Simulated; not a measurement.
Consider TeMoS (1T monolayer (Janus)).

The cell holds 3 atoms: 1 Mo, 1 S and 1 Te. Cell: a = 3.321 Å, b = 3.321 Å, c = 30.200 Å, α = 90.0°, β = 90.0°, γ = 120.0°. Vacuum lies along c.

```
Mo S Te
1.0
     3.32110    0.00000    0.00000
    -1.66055    2.87615    0.00000
     0.00000    0.00000   30.20000
Mo S Te
1 1 1
Cartesian
  0.0000 0.0000 15.3760
  0.0000 1.9174 16.8427
  1.6605 0.9587 13.3573
```

The structure was relaxed with PBE. The runs that relaxed it are not among those shown. Spin-orbit coupling is left out unless a run names it.

Gaps computed with an electronic-structure code without a self-energy: PBE 0.27 eV, PBE+SOC 0.22 eV and HSE06 0.32 eV.

Q: Estimate the G0W0@PBE gap with 6×6×1 mesh, 559 empty bands, screening to 90 eV, PAW set soft_1 files.

About 0.61 eV: on its mesh the run moves the gap from 0.46 eV by +0.15 eV. Among the scalar-relativistic levels given, HSE06 is nearest (−0.29 eV). Spin-orbit coupling is not in that value; its −0.06 eV at the PBE level would bring it to about 0.55 eV. Bands and cutoff are finite, so the gap is not at the basis limit. The miss can reach some tenths of an eV and take either sign; the mesh is an error of its own. The mesh in the plane is coarse for a sheet; gap and any exciton binding can still move on denser ones. The many-body steps are scalar-relativistic: spin-orbit coupling is not in them.

Measured cost of this study's runs, whether or not they are used above (TeMoS, 3 atoms, cutoff 420 eV), all on 4 threads of Arm Neoverse V1, shared host:

| run | level | k-mesh | empty bands | screening cutoff | frequencies | wall time |
| --- | --- | --- | --- | --- | --- | --- |
| SCF and bands | PBE | 6×6×1 | – | – | – | 4.2 s |
| G0W0 | PBE | 6×6×1 | 559 | 90 eV | contour deformation | 7.6 min |
| SCF and bands | HSE06 | 6×6×1 | – | – | – | 71 s |
| SCF and bands | PBE, spin-orbit | 9×9×1 | – | – | – | 33 s |

[Paths, hosts, dates, memory and timing lines, banners, echoed tables and standing remarks are left out of the program output.]

[Logs are printed without paths, hosts, clocks, repeated set-up lines and the standing remarks that a program may print on its own settings, such as how far it seeks lower states.]

[Runs of the session that timed out or met a known fault of the program may be left out.]

[Cells called generated may have been cut or substituted from an entry of the Crystallography Open Database or the Materials Project.]

[Hosts, paths, dates, database ids (printed as entryN), source tags and the programs' standing remarks are cut or masked in the printed files.]
